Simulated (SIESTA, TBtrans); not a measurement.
# Transport through 13 atomic layers of Si(001), Si-terminated, between Fe(100) leads (relaxed at zero bias, lead layers held), part 2 of 3

A study of how the conductance of 13 atomic layers of Si(001), Si-terminated, between Fe(100) leads (relaxed at zero bias, lead layers held) changes with the level of theory. The current runs along the third cell vector; the first and last atoms are layers of the leads.

SIESTA 5.4.2 and TBtrans 5.4.2; PBE, numerical atomic orbitals (DZP), PseudoDojo norm-conserving files converted to PSML; other levels are named step by step (the session's first sound run).

So far. Step 3 (Bulk run of the lead): SIESTA lists orbital radii in bohr. The longest on the lead's atoms, 6.58 bohr, is 3.48 Å, so two such orbitals overlap up to 6.96 Å; the nearest atoms of layers two apart are 10.11 Å apart. The projectors of the pseudopotentials let the Hamiltonian reach a little farther than the overlap. Step 4 (The junction at zero bias, case PBE, DZP, periodic): This run is periodic; the leads' self-energies come in only at the next step.

### 5. T(E) at 0 V, case PBE, DZP, periodic

This step: PBE, numerical atomic orbitals (DZP), PseudoDojo norm-conserving files converted to PSML; Hamiltonian of the periodic cell between leads' self-energies (TBtrans 5.4.2).

With the Hamiltonian fixed, the transmission follows on an energy grid along the real axis; no further self-consistency is needed.

The input, TBT.fdf:

```
TS.Voltage 0 eV
TBT.HS DEV.TSHS
%block TBT.k
  8 0 0 0.0
  0 8 0 0.0
  0 0 1 0.0
%endblock TBT.k
%block TBT.Contour.line
  from -1.02 eV to 1.02 eV
  delta 0.04 eV
  method mid-rule
%endblock TBT.Contour.line
TBT.T.Bulk true
TBT.DOS.Gf true
TBT.T.Eig 3
TBT.Elecs.Eta 0.0001 eV
%include DEV.fdf
```

Started as:

```sh
OMP_NUM_THREADS=1 mpirun -n 8 tbtrans TBT.fdf > periodic.tbt0.out
```

It took 16 min on 8 MPI ranks of AMD EPYC 7R43, shared host; peak memory 0.71 GiB.

Numbers from this step:

```
transmission of spin up   : 0.01185
transmission of spin down : 0.07520
open channels, spin up    : 4.151
open channels, spin down  : 1.904
conductance               : 0.02617 G₀
conductance per area      : 1.27e13 S/m²
```

Each spin. The transmission by energy, zero at the Fermi level:

```csv
energy (eV),up,down
-1.000,0.190,0.106
-0.920,0.270,0.162
-0.880,0.273,0.155
-0.800,0.234,0.130
-0.720,0.178,0.151
-0.640,0.137,0.103
-0.600,0.119,0.0631
-0.520,0.0828,0.0279
-0.440,0.0559,0.0229
-0.360,0.0382,0.0275
-0.320,0.0334,0.0131
-0.240,0.0318,0.00707
-0.160,0.0174,0.00569
-0.120,0.0135,0.0195
-0.040,0.0125,0.0562
0.000,0.0118,0.0752
0.040,0.0110,0.0101
0.120,0.0108,0.00447
0.160,0.0187,0.0116
0.240,0.0151,0.0192
0.320,0.0115,0.00350
0.360,0.0106,0.00664
0.440,0.0124,0.00246
0.520,0.0450,0.0296
0.600,0.0186,0.0465
0.640,0.0206,0.0394
0.720,0.0221,0.0335
0.800,0.0714,0.0527
0.880,0.0879,0.0604
0.920,0.0704,0.0659
1.000,0.0877,0.0878
```

At the mean Fermi level; k in fractions of b1, b2. Transmission by k, spin up:

```csv
k1,k2,weight,t
-0.375,0,0.03125,0.01698
-0.25,0,0.03125,0.01576
-0.125,0,0.03125,0.05663
0,0,0.01562,0.2165
0.5,0,0.01562,0.01421
-0.375,0.125,0.03125,4.44e-4
-0.25,0.125,0.03125,0.00302
-0.125,0.125,0.03125,0.02233
0,0.125,0.03125,0.058
0.125,0.125,0.03125,0.02233
0.25,0.125,0.03125,0.00302
0.375,0.125,0.03125,4.44e-4
0.5,0.125,0.03125,3.48e-5
-0.375,0.25,0.03125,3.06e-4
-0.25,0.25,0.03125,0.003111
-0.125,0.25,0.03125,0.002809
0,0.25,0.03125,0.01736
0.125,0.25,0.03125,0.002809
0.25,0.25,0.03125,0.003111
0.375,0.25,0.03125,3.06e-4
0.5,0.25,0.03125,4.18e-4
-0.375,0.375,0.03125,3.04e-4
-0.25,0.375,0.03125,9.66e-5
-0.125,0.375,0.03125,4.29e-4
0,0.375,0.03125,0.01707
0.125,0.375,0.03125,4.29e-4
0.25,0.375,0.03125,9.66e-5
0.375,0.375,0.03125,3.04e-4
0.5,0.375,0.03125,0.004581
-0.375,0.5,0.03125,0.003679
-0.25,0.5,0.03125,4.01e-4
-0.125,0.5,0.03125,3.22e-5
0,0.5,0.01562,0.01362
0.5,0.5,0.01562,4.95e-4
```

Mulliken DOS an atom, spin up over height of the atomic layer and energy from the Fermi level.

Ten even steps from '_' (0.01 states/eV) to '@' (5.85 states/eV), each cell a mean:
```
__________________________________..
..________________________________--
..________________________________--
..________________________________::
..________________________________::
..________________________________::
..________________________________..
::________________________________..
::______________________________..@@
--________________________________++
::________________________________--
::..______________________________--
::..____________________________..==
++::____________________________..++
++::____________________________..==
++::__________________________....++
**--__________________________....==
++::__________________________....--
++::__________________________....--
##==__________________________..::--
**--__________________________::--**
**--__________________________::--**
```
Columns: height of the atomic layer (Å) from 9.24 to 32.3 (not evenly spaced); rows upwards: energy from the Fermi level (eV) from -1 to 1.

At the mean Fermi level; k in fractions of b1, b2. Transmission by k, spin down:

```csv
k1,k2,weight,t
-0.375,0,0.03125,0.02728
-0.25,0,0.03125,0.001149
-0.125,0,0.03125,0.006518
0,0,0.01562,0.2964
0.5,0,0.01562,0.06065
-0.375,0.125,0.03125,5.64e-5
-0.25,0.125,0.03125,0.001659
-0.125,0.125,0.03125,0.9757
0,0.125,0.03125,0.005009
0.125,0.125,0.03125,0.9757
0.25,0.125,0.03125,0.001659
0.375,0.125,0.03125,5.64e-5
0.5,0.125,0.03125,0.004491
-0.375,0.25,0.03125,3.85e-5
-0.25,0.25,0.03125,0.001375
-0.125,0.25,0.03125,9.77e-5
0,0.25,0.03125,0.09607
0.125,0.25,0.03125,9.77e-5
0.25,0.25,0.03125,0.001375
0.375,0.25,0.03125,3.85e-5
0.5,0.25,0.03125,0.001046
-0.375,0.375,0.03125,6.68e-5
-0.25,0.375,0.03125,3.38e-5
-0.125,0.375,0.03125,0.001369
0,0.375,0.03125,0.03756
0.125,0.375,0.03125,0.001369
0.25,0.375,0.03125,3.38e-5
0.375,0.375,0.03125,6.68e-5
0.5,0.375,0.03125,0.02225
-0.375,0.5,0.03125,0.01221
-0.25,0.5,0.03125,6.31e-4
-0.125,0.5,0.03125,0.004934
0,0.5,0.01562,0.0902
0.5,0.5,0.01562,0.005392
```

Mulliken DOS an atom, spin down over height of the atomic layer and energy from the Fermi level.

log10 of the mean of each cell in states/eV. Values, 12 rows by 16 columns:
```
 0.5  0.2 -0.7 -1.0 -1.1 -1.0 -1.0 -1.0 -1.0 -1.0 -1.1 -1.1 -1.0 -0.4 -0.3  0.0
 0.4 -0.3 -0.9 -1.1 -1.3 -1.5 -1.5 -1.4 -1.5 -1.5 -1.3 -1.1 -1.0 -0.4 -0.5 -0.3
 0.8  0.4 -0.7 -1.0 -1.3 -1.4 -1.3 -1.3 -1.3 -1.4 -1.3 -1.0 -0.8 -0.4 -0.5 -0.3
 0.2 -0.1 -0.8 -1.1 -1.4 -1.5 -1.6 -1.5 -1.5 -1.5 -1.4 -1.1 -0.9 -0.4 -0.4  0.3
-0.1 -0.1 -0.8 -1.1 -1.4 -1.4 -1.4 -1.2 -1.4 -1.4 -1.4 -1.1 -0.8 -0.1 -0.2  1.4
-0.1  0.0 -0.7 -1.0 -1.4 -1.6 -1.8 -1.9 -1.9 -1.7 -1.4 -1.1 -0.8 -0.2 -0.3 -0.2
 0.3  0.2 -0.6 -0.9 -1.3 -1.5 -1.7 -1.8 -1.7 -1.5 -1.2 -0.9 -0.6  0.0  0.0  0.5
 0.1 -0.2 -0.8 -1.1 -1.6 -1.8 -1.9 -2.0 -1.9 -1.7 -1.5 -1.2 -0.9 -0.4 -0.3 -0.1
 0.4  0.0 -0.8 -1.1 -1.4 -1.6 -1.7 -1.7 -1.7 -1.6 -1.4 -1.2 -0.9 -0.3 -0.2  0.0
 0.4  0.0 -0.8 -1.0 -1.2 -1.2 -1.3 -1.2 -1.3 -1.2 -1.2 -1.0 -0.8 -0.2 -0.1  0.2
 0.2 -0.1 -0.8 -0.9 -1.0 -1.1 -1.1 -1.1 -1.1 -1.1 -1.1 -1.0 -0.8 -0.2  0.0  0.2
 0.2  0.0 -0.7 -0.9 -0.9 -0.9 -0.9 -0.9 -0.9 -0.9 -0.9 -0.9 -0.7 -0.1  0.0  0.2
```
Columns: height of the atomic layer (Å) from 9.24 to 32.3 (not evenly spaced); rows upwards: energy from the Fermi level (eV) from -1 to 1.

Each spin. Open channels of the lead against energy, zero at the Fermi level:

```csv
energy (eV),up,down
-1.000,5.86,4.54
-0.960,5.59,4.29
-0.880,5.58,5.72
-0.840,5.21,5.47
-0.800,5.20,5.10
-0.720,4.96,5.23
-0.680,5.02,5.54
-0.640,5.02,5.47
-0.560,4.71,4.66
-0.520,4.71,3.98
-0.440,4.46,3.67
-0.400,4.28,3.73
-0.360,4.28,3.36
-0.280,4.71,2.92
-0.240,4.59,2.40
-0.200,4.46,2.40
-0.120,4.34,2.03
-0.080,4.28,2.03
-0.040,3.96,1.90
0.000,4.15,1.90
0.040,4.03,1.84
0.080,3.65,1.78
0.120,3.17,1.78
0.200,2.48,1.47
0.240,2.23,1.34
0.280,2.17,1.34
0.360,2.02,1.47
0.400,1.95,1.65
0.440,1.95,1.66
0.520,2.17,1.81
0.560,2.17,1.98
0.640,2.17,2.31
0.680,2.17,2.31
0.720,2.17,2.31
0.800,2.17,2.56
0.840,2.17,2.56
0.880,2.17,2.81
0.960,2.17,3.31
1.000,2.17,3.99
```

Each spin; device region. Table of density of states by energy, zero at the Fermi level; read off at these points; values in states/eV:

| energy (eV) | up | down |
| --- | --- | --- |
| -1.000 | 27.3 | 13.6 |
| -0.920 | 30.6 | 15.8 |
| -0.880 | 26.9 | 16.6 |
| -0.800 | 27.6 | 14.4 |
| -0.720 | 18.9 | 13.9 |
| -0.640 | 19.7 | 15.3 |
| -0.600 | 20.2 | 14.6 |
| -0.520 | 23.0 | 14.5 |
| -0.440 | 24.0 | 12.1 |
| -0.360 | 16.5 | 13.9 |
| -0.320 | 17.1 | 9.81 |
| -0.280 | 25.6 | 8.58 |
| -0.240 | 20.0 | 8.07 |
| -0.160 | 13.1 | 10.7 |
| -0.120 | 11.8 | 16.6 |
| -0.040 | 11.1 | 28.9 |
| 0.000 | 10.7 | 15.6 |
| 0.040 | 10.8 | 8.35 |
| 0.120 | 12.1 | 6.66 |
| 0.160 | 16.1 | 7.19 |
| 0.240 | 22.5 | 223 |
| 0.320 | 6.93 | 10.2 |
| 0.360 | 6.65 | 22.0 |
| 0.440 | 6.79 | 7.88 |
| 0.520 | 7.41 | 16.9 |
| 0.600 | 6.64 | 19.1 |
| 0.640 | 6.80 | 13.0 |
| 0.720 | 7.56 | 9.66 |
| 0.800 | 7.87 | 10.2 |
| 0.880 | 10.3 | 11.7 |
| 0.920 | 6.50 | 19.5 |
| 1.000 | 5.83 | 18.6 |

Table of eigenchannel transmission by energy, zero at the Fermi level:

```
energy (eV)  channel 1 up  channel 2 up  channel 3 up  channel 1 down  channel 2 down  channel 3 down
     -1.000         0.154        0.0270       0.00935          0.0918          0.0146          3.4e-5
     -0.920         0.177        0.0696        0.0237           0.145          0.0165          3.5e-5
     -0.800         0.162        0.0536        0.0184           0.103          0.0271          2.8e-5
     -0.720         0.141        0.0240        0.0132           0.122          0.0296          3.1e-5
     -0.600         0.102       0.00991       0.00713          0.0542         0.00890          4.5e-5
     -0.520        0.0707       0.00722       0.00495          0.0245         0.00343          3.3e-5
     -0.400        0.0369       0.00561       0.00314          0.0285         0.00102          3.3e-5
     -0.320        0.0262       0.00475       0.00251          0.0125          5.2e-4          2.5e-5
     -0.200        0.0168       0.00383       0.00190         0.00638          4.4e-4          2.2e-5
     -0.120       0.00876       0.00319       0.00157          0.0190          4.9e-4          2.3e-5
      0.000       0.00890       0.00247        4.7e-4          0.0743          7.4e-4          1.2e-4
      0.120       0.00888       0.00164        3.0e-4         0.00425          2.2e-4          5.0e-6
      0.200       0.00963       0.00116        2.7e-5         0.00961          1.3e-4          5.0e-5
      0.320       0.00980       0.00157        1.2e-4         0.00333          8.8e-5          8.1e-5
      0.400       0.00912       0.00142        3.9e-7         0.00371          9.0e-5          6.9e-5
      0.480        0.0369       0.00190        5.4e-5          0.0119          1.1e-4          5.6e-5
      0.600        0.0156       0.00288        1.3e-4          0.0464          8.6e-5          4.5e-5
      0.720        0.0183       0.00359        1.8e-4          0.0333          1.0e-4          5.8e-5
      0.800        0.0673       0.00386        1.8e-4          0.0525          1.5e-4          5.9e-5
      0.880        0.0816       0.00616        1.8e-4          0.0599          4.1e-4          9.4e-5
      1.000        0.0783       0.00925        1.8e-4          0.0867          8.8e-4          2.1e-4
```

The conductance is 0.0262 G0. That is a thermal mean; T at the Fermi level itself gives 0.0435 G0, and T(E) is not smooth near it. The layers next to the electrodes carry up to 3.3 times the density of states of their neighbours, as a mean over the energy window, which a clean join to the bulk electrodes would not give, so these densities of states aren't the junction's own. In two junctions of this kind that were run again with their own Hamiltonian in the electrode layers, the excess vanished and the conductance moved by 4 and 5 % (one of them with a smaller broadening too); single k-points can move more. One point of the energy grid, at -0.00 eV, carries about 57 % of the thermally weighted sum, so the grid doesn't resolve T(E) there and the value is uncertain. By hand: With G0 = 2e²/h = 77.48 µS, G = 0.0262 × 77.48 µS = 2.03 µS, a resistance of 493 kΩ a cell. Per area that is a resistance of 0.0790 Ω µm². The largest transmission for spin up lies at normal incidence, 0.22. The largest transmission for spin down lies at k = (-0.12, 0.12), 0.98.

(Continued in part 3 of 3.)

[Logs are printed without paths, hosts, clocks, repeated set-up lines and the standing remarks that a program may print on its own settings, such as how far it seeks lower states.]

[Hosts, paths, dates, database ids (printed as entryN), source tags and the programs' standing remarks are cut or masked in the printed files.]
